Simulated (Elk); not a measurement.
## Fe: a ladder in the k mesh

Wanted: the cheapest choice of the k mesh that holds the magnetic results of Fe.

Method: PBEsol; all-electron APW+lo, Dirac cores, scalar-relativistic bands, in Elk 11.2.3 (patched build).

The database entry behind the starting cell differs from later determinations by our own check (an axis about 0.7 % long against later determinations), so it need not match the best structure at ambient conditions.

**1. Starting point**

It takes space group Im-3m (No. 229, cubic). Conventional cell: a = 2.886 Å, b = 2.886 Å, c = 2.886 Å, α = 90.00°, β = 90.00°, γ = 90.00°. Nearest to Fe lie 8 Fe at 2.50 Å.

**2. Rung 1 (mesh 4×4×4), start ferro +**

The ladder starts at a coarse mesh; cost grows with the number of points.

Moments are seeded by fields in the spheres (the last three columns under atoms), set against the wanted direction and reduced each loop.

Input file elk.in:

```
tasks
  0

xctype
  22

rgkmax
  7.0

nempty
  12

swidth
  0.003

reducebf
  0.5

epsengy
  1e-05

maxscl
  100

lmaxi
  2

spinpol
  .true.

sppath
  './'

avec
  -2.72687479783 2.72687479783 2.72687479783
  2.72687479783 -2.72687479783 2.72687479783
  2.72687479783 2.72687479783 -2.72687479783

atoms
  1
  'Fe.in'
  1
  0.0000000000 0.0000000000 0.0000000000   0.000000 0.000000 -0.084000

ngridk
  4 4 4
```

Run with:

```sh
OMP_NUM_THREADS=2 elk
```

Numbers of over 12 decimals in the logs are rounded to 6 here.

The log of the run:

```text
┌─────────────────────────┐
│ Elk code version 11.2.3 │
└─────────────────────────┘

All units are atomic (Hartree, Bohr, etc.)

┌─────────────────────────────────────────────────┐
│ Ground-state run starting from atomic densities │
└─────────────────────────────────────────────────┘

Lattice vectors :
  -2.726874798       2.726874798       2.726874798
   2.726874798      -2.726874798       2.726874798
   2.726874798       2.726874798      -2.726874798

Species : 1 (Fe)
 parameters loaded from : Fe.in
 name : iron
 nuclear charge    :   -26.00000000
 electronic charge :    26.00000000
 atomic mass :    101799.2075
 muffin-tin radius :    2.336542848
 number of radial points in muffin-tin :    993
 inner part over the whole radius :   0.9974870244E-02
 number on inner part of muffin-tin    :    700
 approximate nuclear radius :   0.7160107270E-04
 number of mesh points to nuclear radius :    332
 atomic positions (lattice), magnetic fields (Cartesian) :
  1 :   0.00000000  0.00000000  0.00000000    0.00000000  0.00000000 -0.08400000

Total number of atoms per unit cell :    1
Total muffin-tin volume :    53.43303687
 ratio of muffin-tin to unit cell volume :   0.6588010343

Spin treatment :
 spin-polarised
 global magnetic field (Cartesian) :    0.000000000       0.000000000       0.000000000
 collinear magnetisation in z-direction

Number of Bravais lattice symmetries :   48
Number of crystal symmetries         :   48
Crystal has inversion symmetry
Real symmetric eigensolver will be used

k-point grid :      4     4     4
k-point offset :    0.000000000       0.000000000       0.000000000
k-point set is reduced with full crystal symmetry group
Total number of k-points :        8

Muffin-tin radius times maximum |G+k| :    7.000000000
 using average radius
Maximum |G+k| for APW functions       :    2.995879150
Maximum (1/2)|G+k|²                   :    4.487645939
Maximum |G| for potential and density :    12.00000000
Constant for pseudocharge density :    7
 order of it for each species :   14
 order of it for pair densities of each species (exact exchange by exxq0 0: 14) :   10
Radial integration step length :    1

G-vector grid sizes :     20    20    20
Number of G-vectors :     2347

Maximum angular momentum used for
 APW functions            :    8
 outer part of muffin-tin :    6
 inner part of muffin-tin :    2

Number of empty states         :     12
Total number of valence states :     42
Total number of core states    :     10

Third-order local-orbitals added for an l without core states : T
Total number of local-orbitals :     23

Exchange-correlation functional :     22     0     0
 PBEsol, Phys. Rev. Lett. 100, 136406 (2008)
 gradient requirement :    1
 generalised gradient approximation (GGA)

Smearing type :    3
 Fermi-Dirac
Smearing width :   0.3000000000E-02
Effective electronic temperature (K) :    947.3250744

Mixing type :    3
 Broyden mixing, J. Phys. A: Math. Gen. 17, L317 (1984)

Kohn-Sham potential initialised from atomic data

┌──────────────────────────────┐
│ Self-consistent loop started │
└──────────────────────────────┘

┌─────────────────┐
│ Loop number : 1 │
└─────────────────┘

Energies :
 Fermi                       :     0.206402
 sum of occupied eigenvalues :     -738.13133829087
 electron kinetic            :      1286.8100595933
 core electron kinetic       :      1148.1649459951
 Coulomb                     :     -2503.9433187941
 Coulomb potential           :     -1953.7537584174
 nuclear-nuclear             :     -225.54407463171
 electron-nuclear            :     -2611.9981730015
 Hartree                     :      333.59892883906
 Madelung                    :     -1527.0664395854
 xc potential                :     -71.054742772632
 xc effective B-field        :    -0.132311
 external B-field            :      0.000000
 exchange                    :     -53.235416360045
 correlation                 :     -1.371746
 electron entropic           :    -0.12073376348263E-02
 total energy                :     -1271.7416293235
 (external B-field energy excluded from total)

Density of states at Fermi energy :    41.45497245
 (states/Hartree/unit cell)

Estimated indirect band gap :   0.4056826982E-02
 from k-point 3 to k-point 7
Estimated direct band gap   :   0.6337872362E-02
 at k-point 3

Charges :
 core                        :    10.00000000
 valence                     :    16.00000000
 interstitial                :    1.095067961
 muffin-tins (core leakage)
  species : 1 (Fe)
   atom 1                    :    24.90493204     ( -0.2242658486E-06)
 total in muffin-tins        :    24.90493204
 total calculated charge     :    26.00020663
 total charge                :    26.00000000
 error                       :   0.2066318088E-03

Moments :
 interstitial                :   0.1653701862E-01
 muffin-tins
  species : 1 (Fe)
   atom 1                    :    2.595273498
 total in muffin-tins        :    2.595273498
 total moment                :    2.611810517

[... earlier loops left out ...]

┌──────────────────┐
│ Loop number : 20 │
└──────────────────┘

Energies :
 Fermi                       :     0.297822
 sum of occupied eigenvalues :     -736.17745340973
 electron kinetic            :      1288.5739989319
 core electron kinetic       :      1148.2899082409
 Coulomb                     :     -2505.4791339540
 Coulomb potential           :     -1953.0727225673
 nuclear-nuclear             :     -225.54407463171
 electron-nuclear            :     -2615.7897677915
 Hartree                     :      335.85470846916
 Madelung                    :     -1528.9427726704
 xc potential                :     -71.588669471353
 xc effective B-field        :    -0.90060306631007E-01
 external B-field            :      0.000000
 exchange                    :     -53.353595090720
 correlation                 :     -1.374874
 electron entropic           :    -0.91054914615788E-03
 total energy                :     -1271.6345144735
 (external B-field energy excluded from total)

Density of states at Fermi energy :    30.31779728
 (states/Hartree/unit cell)

Estimated indirect band gap :   0.2646971568E-02
 from k-point 6 to k-point 8
Estimated direct band gap   :   0.1724589846E-01
 at k-point 7

Charges :
 core                        :    10.00000000
 valence                     :    16.00000000
 interstitial                :    1.030901922
 muffin-tins (core leakage)
  species : 1 (Fe)
   atom 1                    :    24.96909808     ( -0.2242657740E-06)
 total in muffin-tins        :    24.96909808
 total calculated charge     :    26.00015592
 total charge                :    26.00000000
 error                       :   0.1559243501E-03

Moments :
 interstitial                :  -0.1858230054E-01
 muffin-tins
  species : 1 (Fe)
   atom 1                    :    2.039511438
 total in muffin-tins        :    2.039511438
 total moment                :    2.020929138

┌──────────────────────────────┐
│ Self-consistent loop stopped │
└──────────────────────────────┘

Wrote STATE.OUT
```

Run time: 10 s. Hardware: 2 threads of Intel Xeon Platinum 8259CL at 2.50GHz (Skylake/Cascade Lake), shared host; peak memory 0.07 GiB; 16 s of CPU time.

Numbers from this step:

```yaml
magnetization: 2.021 μB
final_state: ferromagnetic
largest_moment: 2.040 μB
```

After 20 cycles the largest moment stands at 2.04 μB.

**3. Rung 1 (mesh 4×4×2), start antiferro q=(0,0,1/2) +-**

The second start gives the energy difference between the two end states, the quantity that is followed up the ladder. Its q is in fractions of the reciprocal vectors of the first run's cell.

Changes to elk.in since step 2:

```diff
@@ -36,3 +36,3 @@
   2.72687479783 -2.72687479783 2.72687479783
-  2.72687479783 2.72687479783 -2.72687479783
+  5.45374959567 5.45374959567 -5.45374959567
 
@@ -41,6 +41,7 @@
   'Fe.in'
-  1
+  2
   0.0000000000 0.0000000000 0.0000000000   0.000000 0.000000 -0.084000
+  0.0000000000 0.0000000000 0.5000000000   0.000000 0.000000 0.084000
 
 ngridk
-  4 4 4
+  4 4 2
```

Run with:

```sh
OMP_NUM_THREADS=2 elk
```

The log of the run:

```text
┌─────────────────────────┐
│ Elk code version 11.2.3 │
└─────────────────────────┘

All units are atomic (Hartree, Bohr, etc.)

┌─────────────────────────────────────────────────┐
│ Ground-state run starting from atomic densities │
└─────────────────────────────────────────────────┘

Lattice vectors :
  -2.726874798       2.726874798       2.726874798
   2.726874798      -2.726874798       2.726874798
   5.453749596       5.453749596      -5.453749596

Species : 1 (Fe)
 muffin-tin radius :    2.336542848
 atomic positions (lattice), magnetic fields (Cartesian) :
  1 :   0.00000000  0.00000000  0.00000000    0.00000000  0.00000000 -0.08400000
  2 :   0.00000000  0.00000000  0.50000000    0.00000000  0.00000000  0.08400000

Total number of atoms per unit cell :    2
Total muffin-tin volume :    106.8660737
 ratio of muffin-tin to unit cell volume :   0.6588010343

Spin treatment :
 spin-polarised
 global magnetic field (Cartesian) :    0.000000000       0.000000000       0.000000000
 collinear magnetisation in z-direction

Number of Bravais lattice symmetries :    8
Number of crystal symmetries         :   16
Crystal has inversion symmetry
Real symmetric eigensolver will be used

k-point grid :      4     4     2
k-point offset :    0.000000000       0.000000000       0.000000000
k-point set is reduced with full crystal symmetry group
Total number of k-points :       12

Muffin-tin radius times maximum |G+k| :    7.000000000
 using average radius
Maximum |G+k| for APW functions       :    2.995879150
Maximum (1/2)|G+k|²                   :    4.487645939
Maximum |G| for potential and density :    12.00000000
Constant for pseudocharge density :    7
 order of it for each species :   14
[...]
┌──────────────────┐
│ Loop number : 19 │
└──────────────────┘

Energies :
 Fermi                       :     0.301486
 sum of occupied eigenvalues :     -1472.4181781122
 electron kinetic            :      2577.1462765918
 core electron kinetic       :      2296.5687330485
 Coulomb                     :     -5010.9598405162
 Coulomb potential           :     -3906.2361330768
 nuclear-nuclear             :     -451.08814926314
 electron-nuclear            :     -5231.4768695687
 Hartree                     :      671.60517831568
 Madelung                    :     -3057.8417739778
 xc potential                :     -143.18167107541
 xc effective B-field        :    -0.146651
 external B-field            :      0.000000
 exchange                    :     -106.68386576630
 correlation                 :     -2.751403
 electron entropic           :    -0.37074115805868E-02
 total energy                :     -2543.2525399251
 (external B-field energy excluded from total)

Density of states at Fermi energy :    133.0016828
 (states/Hartree/unit cell)

Estimated indirect band gap :   0.2291676252E-02
 from k-point 6 to k-point 5
Estimated direct band gap   :   0.3789928730E-02
 at k-point 6

Charges :
 core                        :    20.00000000
 valence                     :    32.00000000
 interstitial                :    2.061607934
 muffin-tins (core leakage)
  species : 1 (Fe)
   atom 1                    :    24.96919603     ( -0.2242656443E-06)
   atom 2                    :    24.96919603     ( -0.2242656443E-06)
 total in muffin-tins        :    49.93839207
 total calculated charge     :    52.00138533
 total charge                :    52.00000000
 error                       :   0.1385326682E-02

Moments :
 interstitial                :   0.1584905906E-17
 muffin-tins
  species : 1 (Fe)
   atom 1                    :    1.814750952
   atom 2                    :   -1.814750952
 total in muffin-tins        :   0.4440892099E-15
 total moment                :   0.4456741158E-15

┌──────────────────────────────┐
│ Self-consistent loop stopped │
└──────────────────────────────┘

Wrote STATE.OUT
```

Run time: 43 s. Hardware: 2 threads; peak memory 0.14 GiB; 81 s of CPU time.

This step gave:

| Item | Value |
| --- | --- |
| magnetization | 0 μB |
| final state | antiferromagnetic |
| largest moment | 1.815 μB |

This start lies +224.3 meV a seeded atom from the first; its largest moment is 1.81 μB.

**4. Rung 2 (mesh 6×6×6), start ferro +**

Input file elk.in:

```
tasks
  0

xctype
  22

rgkmax
  7.0

nempty
  12

swidth
  0.003

reducebf
  0.5

epsengy
  1e-05

maxscl
  100

lmaxi
  2

spinpol
  .true.

sppath
  './'

avec
  -2.72687479783 2.72687479783 2.72687479783
  2.72687479783 -2.72687479783 2.72687479783
  2.72687479783 2.72687479783 -2.72687479783

atoms
  1
  'Fe.in'
  1
  0.0000000000 0.0000000000 0.0000000000   0.000000 0.000000 -0.084000

ngridk
  6 6 6
```

Run with:

```sh
OMP_NUM_THREADS=2 elk
```

The log of the run:

```text
┌─────────────────────────┐
│ Elk code version 11.2.3 │
└─────────────────────────┘

All units are atomic (Hartree, Bohr, etc.)

┌─────────────────────────────────────────────────┐
│ Ground-state run starting from atomic densities │
└─────────────────────────────────────────────────┘

Lattice vectors :
  -2.726874798       2.726874798       2.726874798
   2.726874798      -2.726874798       2.726874798
   2.726874798       2.726874798      -2.726874798

Species : 1 (Fe)
 muffin-tin radius :    2.336542848
[...]
muffin-tins (core leakage)
  species : 1 (Fe)
   atom 1                    :    24.95910271     ( -0.2242657526E-06)
 total in muffin-tins        :    24.95910271
 total calculated charge     :    26.00016312
 total charge                :    26.00000000
 error                       :   0.1631162968E-03

Moments :
 interstitial                :  -0.4659811654E-01
 muffin-tins
  species : 1 (Fe)
   atom 1                    :    2.287031473
 total in muffin-tins        :    2.287031473
 total moment                :    2.240433357

┌──────────────────────────────┐
│ Self-consistent loop stopped │
└──────────────────────────────┘

Wrote STATE.OUT

[key lines of the parts left out:]
total energy                :     -1271.6364479751
```

Wall time 12 s (2 threads); peak memory 0.07 GiB; 20 s of CPU time.

Numbers from this step:

* magnetization: 2.240 μB
* final state: ferromagnetic
* largest moment: 2.287 μB

The largest moment moves by +0.25 μB from rung 1, at 1.2 times its CPU time.

**5. Rung 2 (mesh 6×6×3), start antiferro q=(0,0,1/2) +-**

Changes to elk.in since step 4:

```diff
@@ -36,3 +36,3 @@
   2.72687479783 -2.72687479783 2.72687479783
-  2.72687479783 2.72687479783 -2.72687479783
+  5.45374959567 5.45374959567 -5.45374959567
 
@@ -41,6 +41,7 @@
   'Fe.in'
-  1
+  2
   0.0000000000 0.0000000000 0.0000000000   0.000000 0.000000 -0.084000
+  0.0000000000 0.0000000000 0.5000000000   0.000000 0.000000 0.084000
 
 ngridk
-  6 6 6
+  6 6 3
```

Run with:

```sh
OMP_NUM_THREADS=2 elk
```

The log of the run:

```text
┌─────────────────────────┐
│ Elk code version 11.2.3 │
└─────────────────────────┘

All units are atomic (Hartree, Bohr, etc.)

┌─────────────────────────────────────────────────┐
│ Ground-state run starting from atomic densities │
└─────────────────────────────────────────────────┘

Lattice vectors :
  -2.726874798       2.726874798       2.726874798
   2.726874798      -2.726874798       2.726874798
   5.453749596       5.453749596      -5.453749596

Species : 1 (Fe)
 muffin-tin radius :    2.336542848
[...]
atom 2                    :    24.95422843     ( -0.2242657349E-06)
 total in muffin-tins        :    49.90845686
 total calculated charge     :    52.00112943
 total charge                :    52.00000000
 error                       :   0.1129434065E-02

Moments :
 interstitial                :  -0.2087179213E-17
 muffin-tins
  species : 1 (Fe)
   atom 1                    :    2.184272206
   atom 2                    :   -2.184272206
 total in muffin-tins        :   0.4440892099E-15
 total moment                :   0.4420020306E-15

┌──────────────────────────────┐
│ Self-consistent loop stopped │
└──────────────────────────────┘

Wrote STATE.OUT

[key lines of the parts left out:]
total energy                :     -2543.2546582663
```

Elapsed: 68 s, on 2 threads; peak memory 0.14 GiB.

This step gave:

| Property | Result |
| --- | --- |
| magnetization | 0 μB |
| final state | antiferromagnetic |
| largest moment | 2.184 μB |

This start lies +248.1 meV a seeded atom from the first, a change of +23.8 meV since rung 1; its largest moment is 2.18 μB.

**6. Rung 3 (mesh 8×8×8), start ferro +**

Input file elk.in:

```
tasks
  0

xctype
  22

rgkmax
  7.0

nempty
  12

swidth
  0.003

reducebf
  0.5

epsengy
  1e-05

maxscl
  100

lmaxi
  2

spinpol
  .true.

sppath
  './'

avec
  -2.72687479783 2.72687479783 2.72687479783
  2.72687479783 -2.72687479783 2.72687479783
  2.72687479783 2.72687479783 -2.72687479783

atoms
  1
  'Fe.in'
  1
  0.0000000000 0.0000000000 0.0000000000   0.000000 0.000000 -0.084000

ngridk
  8 8 8
```

Run with:

```sh
OMP_NUM_THREADS=2 elk
```

The log of the run:

```text
┌─────────────────────────┐
│ Elk code version 11.2.3 │
└─────────────────────────┘

All units are atomic (Hartree, Bohr, etc.)

┌─────────────────────────────────────────────────┐
│ Ground-state run starting from atomic densities │
└─────────────────────────────────────────────────┘

Lattice vectors :
  -2.726874798       2.726874798       2.726874798
   2.726874798      -2.726874798       2.726874798
   2.726874798       2.726874798      -2.726874798

Species : 1 (Fe)
 muffin-tin radius :    2.336542848
[...]
muffin-tins (core leakage)
  species : 1 (Fe)
   atom 1                    :    24.95460813     ( -0.2242659072E-06)
 total in muffin-tins        :    24.95460813
 total calculated charge     :    26.00015213
 total charge                :    26.00000000
 error                       :   0.1521287438E-03

Moments :
 interstitial                :  -0.4893750300E-01
 muffin-tins
  species : 1 (Fe)
   atom 1                    :    2.399654071
 total in muffin-tins        :    2.399654071
 total moment                :    2.350716568

┌──────────────────────────────┐
│ Self-consistent loop stopped │
└──────────────────────────────┘

Wrote STATE.OUT

[key lines of the parts left out:]
total energy                :     -1271.6351828527
```

Run time: 18 s. Hardware: 2 threads; peak memory 0.07 GiB.

Read from the output:

```
magnetization  : 2.351 μB
final state    : ferromagnetic
largest moment : 2.400 μB
```

The largest moment moves by +0.11 μB from rung 2, at 1.6 times its CPU time.

**7. Rung 3 (mesh 8×8×4), start antiferro q=(0,0,1/2) +-**

Changes to elk.in since step 6:

```diff
@@ -36,3 +36,3 @@
   2.72687479783 -2.72687479783 2.72687479783
-  2.72687479783 2.72687479783 -2.72687479783
+  5.45374959567 5.45374959567 -5.45374959567
 
@@ -41,6 +41,7 @@
   'Fe.in'
-  1
+  2
   0.0000000000 0.0000000000 0.0000000000   0.000000 0.000000 -0.084000
+  0.0000000000 0.0000000000 0.5000000000   0.000000 0.000000 0.084000
 
 ngridk
-  8 8 8
+  8 8 4
```

Run with:

```sh
OMP_NUM_THREADS=2 elk
```

The log of the run:

```text
┌─────────────────────────┐
│ Elk code version 11.2.3 │
└─────────────────────────┘

All units are atomic (Hartree, Bohr, etc.)

┌─────────────────────────────────────────────────┐
│ Ground-state run starting from atomic densities │
└─────────────────────────────────────────────────┘

Lattice vectors :
  -2.726874798       2.726874798       2.726874798
   2.726874798      -2.726874798       2.726874798
   5.453749596       5.453749596      -5.453749596

Species : 1 (Fe)
 muffin-tin radius :    2.336542848
[...]
atom 2                    :    24.95388080     ( -0.2242659232E-06)
 total in muffin-tins        :    49.90776159
 total calculated charge     :    52.00088649
 total charge                :    52.00000000
 error                       :   0.8864904943E-03

Moments :
 interstitial                :  -0.2113323806E-17
 muffin-tins
  species : 1 (Fe)
   atom 1                    :    2.104476219
   atom 2                    :   -2.104476219
 total in muffin-tins        :   0.4440892099E-15
 total moment                :   0.4419758860E-15

┌──────────────────────────────┐
│ Self-consistent loop stopped │
└──────────────────────────────┘

Wrote STATE.OUT

[key lines of the parts left out:]
total energy                :     -2543.2558448299
```

It took 2.4 min on 2 threads; peak memory 0.15 GiB.

This step gave:

* magnetization: 0 μB
* final state: antiferromagnetic
* largest moment: 2.104 μB

This start lies +197.6 meV a seeded atom from the first, a change of -50.6 meV since rung 2; its largest moment is 2.10 μB.

(Continued in part 2 of 2.)

[Logs and program files are shortened in this print: banners, set-up blocks, solver, clock and traceback lines can be left out without a mark of their own.]

[Logs are printed without paths, hosts, clocks, repeated set-up lines and the standing remarks that a program may print on its own settings, such as how far it seeks lower states.]

[Hosts, paths, dates, database ids (printed as entryN), source tags and the programs' standing remarks are cut or masked in the printed files.]

[Where a cell is said to come from a database of computed structures, the database is the Materials Project.]
